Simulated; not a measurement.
# Random alloy of the wurtzite AlN-BN line, x = 0.2778 (72 atoms): relaxation and levels of theory

Which bonds does the relaxation leave, and how do the Kohn-Sham gap, forces and pressure change with k-mesh and functional?

Calculated with an electronic-structure code: Kohn-Sham DFT, PBE, PAW (set soft_2), plane waves; cutoff 420 eV, k-mesh 2×2×2, fermi-dirac smearing of 0.025 eV.

**The cell**

The cell holds 72 atoms: 10 B, 36 N and 26 Al. Its edges and angles: a = 8.915 Å, b = 8.915 Å, c = 9.601 Å, α = 90.0°, β = 90.0°, γ = 120.0°. It derives from AlN (wurtzite AlN-BN) and BN, repeated 3×3×2. Wurtzite AlN-BN: 72 atoms, 10 of 36 Al sites given to B at random, cell and internal coordinates interpolated linearly between the end members (Vegard's rule); not relaxed, displaced by a Gaussian of 0.02 Å. Lattice constants are starting values near those of PBE.

Cell and atoms were relaxed with PBE. The walk converged after 15 steps by the program's count, with a largest force component of 0.00830 eV/Å; it began at an r.m.s. force component of 1.6 eV/Å. The edges went from 8.915, 8.915, 9.601 to 9.009, 9.049, 9.535 Å, and the volume from 9.177 to 9.387 Å³ an atom (+2.3 %).

The input of the reference single point:

```yaml
crystal:
  lattice:
    - [9.00874, 0.02065, -0.04014]
    - [-4.48649, 7.85824, 0.03775]
    - [-0.04323, 0.02199, 9.53492]
  atoms:
    - { symbol: B, position: [0.00783, 0.99029, 0.99868] }
    - { symbol: "N", position: [0.11257, 0.19637, 0.04225] }
    - { symbol: Al, position: [0.11785, 0.21291, 0.24207] }
    - { symbol: "N", position: [0.01701, 0.98935, 0.30721] }
    [... 66 atom lines left out ...]
    - { symbol: Al, position: [0.78155, 0.88868, 0.7575] }
    - { symbol: "N", position: [0.66767, 0.66223, 0.80458] }
kpoints:
  mp_grid: { grid: [2, 2, 2] }
hamiltonian:
  xc: pbe
scf:
  occupations: { method: fermi_dirac, width: 0.025 }
output:
  forces: true
  stress: true
  populations: true
  dos:
    method: { smearing: { sigma: 0.08 } }
    de: 0.05
    projected: { site_lists: { Al: [Al], B: [B], "N": ["N"] } }
  eigenvalues: true
  write_density: true
  write_potential: true
  volumetric_format: npy
```

**Bonds after relaxation**

Bonds by pair of elements; cutoffs follow the first minimum of g(r), held within bounds set by covalent radii, and pairs that aren't listed don't count as bonded:

```tsv
pair A-B	cutoff (Å)	bonds	mean length (Å)	spread (Å)	shortest (Å)	B about A	A about B
N-Al	2.33	104	1.89	0.036	1.82	2.89	4
N-B	1.89	37	1.63	0.085	1.45	1.03	3.7
```

How many atoms have how many bonded neighbours:

```tsv
element	mean	3	4
Al	4	0	26
B	3.7	3	7
N	3.92	3	33
```

**Levels of theory**

Single points at the relaxed geometry:

| functional | k-mesh | Kohn-Sham gap (eV) | pressure (GPa) | r.m.s. force component (eV/Å) | SCF cycles | time |
| --- | --- | --- | --- | --- | --- | --- |
| PBE | 2×2×2 | 3.421 | 0.00 | 0.003 | 9 | 52 s |
| PBE | 3×3×3 | 3.422 | 0.01 | 0.003 | 9 | 2.7 min |
| PBE | 1×1×1 | 3.351 | 0.12 | 0.071 | 9 | 6.1 s |
| HSE06 | 1×1×1 | 4.657 | -5.78 | 0.101 | 16 | 74 s |
| r2SCAN | 2×2×2 | 3.945 | -4.63 | 0.081 | 8 | 87 s |
| PBEsol | 2×2×2 | 3.373 | -3.81 | 0.021 | 8 | 50 s |

The gap is that between the highest filled and lowest empty Kohn-Sham level on the run's k-points. Cutoffs: 420 eV for PBE, HSE06 and PBEsol; 500 eV for r2SCAN. Times come from shared hosts and are rough.

**Findings**

The Kohn-Sham gap is 3.42 eV with PBE on the 2×2×2 mesh and 3.42 eV on 3×3×3. On the 1×1×1 mesh HSE06 changes the gap by +1.31 eV against PBE. Carrying that shift over to the 3×3×3 mesh gives 3.42 + 1.31 = 4.73 eV, an estimate that takes the shift to be alike at all k-points. On the reference's mesh the gap changes with r2SCAN by +0.52 eV and PBEsol by -0.05 eV. Against the reference the pressure changes with r2SCAN by -4.6 GPa and PBEsol by -3.8 GPa; a negative change means a smaller volume than PBE would take. The denser mesh moves the energy by -0.3 meV/atom and the pressure by +0.01 GPa.

Limits: All single points share the geometry relaxed with PBE. One random arrangement of the atoms on their sites. In some runs the program notes that the exchange threshold is loose for the stress and the SCF threshold is loose for the stress.

Measured cost of this study's runs, whether or not they are used above (Al13B5N18, 72 atoms), all on 4 threads of Arm Neoverse V1, shared host:

| run | level | k-mesh | cutoff | wall time |
| --- | --- | --- | --- | --- |
| SCF | PBE | 2×2×2 | 420 eV | 18 s |
| cell relaxation | PBE | 2×2×2 | 420 eV | 6.4 min |
| SCF and DOS | PBE | 2×2×2 | 420 eV | 52 s |
| SCF and DOS | PBE | 3×3×3 | 420 eV | 2.7 min |
| SCF and DOS | PBE | 1×1×1 | 420 eV | 6.1 s |
| SCF and DOS | HSE06 | 1×1×1 | 420 eV | 74 s |
| SCF and DOS | r2SCAN | 2×2×2 | 500 eV | 87 s |
| SCF and DOS | PBEsol | 2×2×2 | 420 eV | 50 s |

[Logs are printed without paths, hosts, clocks, repeated set-up lines and the standing remarks that a program may print on its own settings, such as how far it seeks lower states.]

[Hosts, paths, dates, database ids (printed as entryN), source tags and the programs' standing remarks are cut or masked in the printed files.]
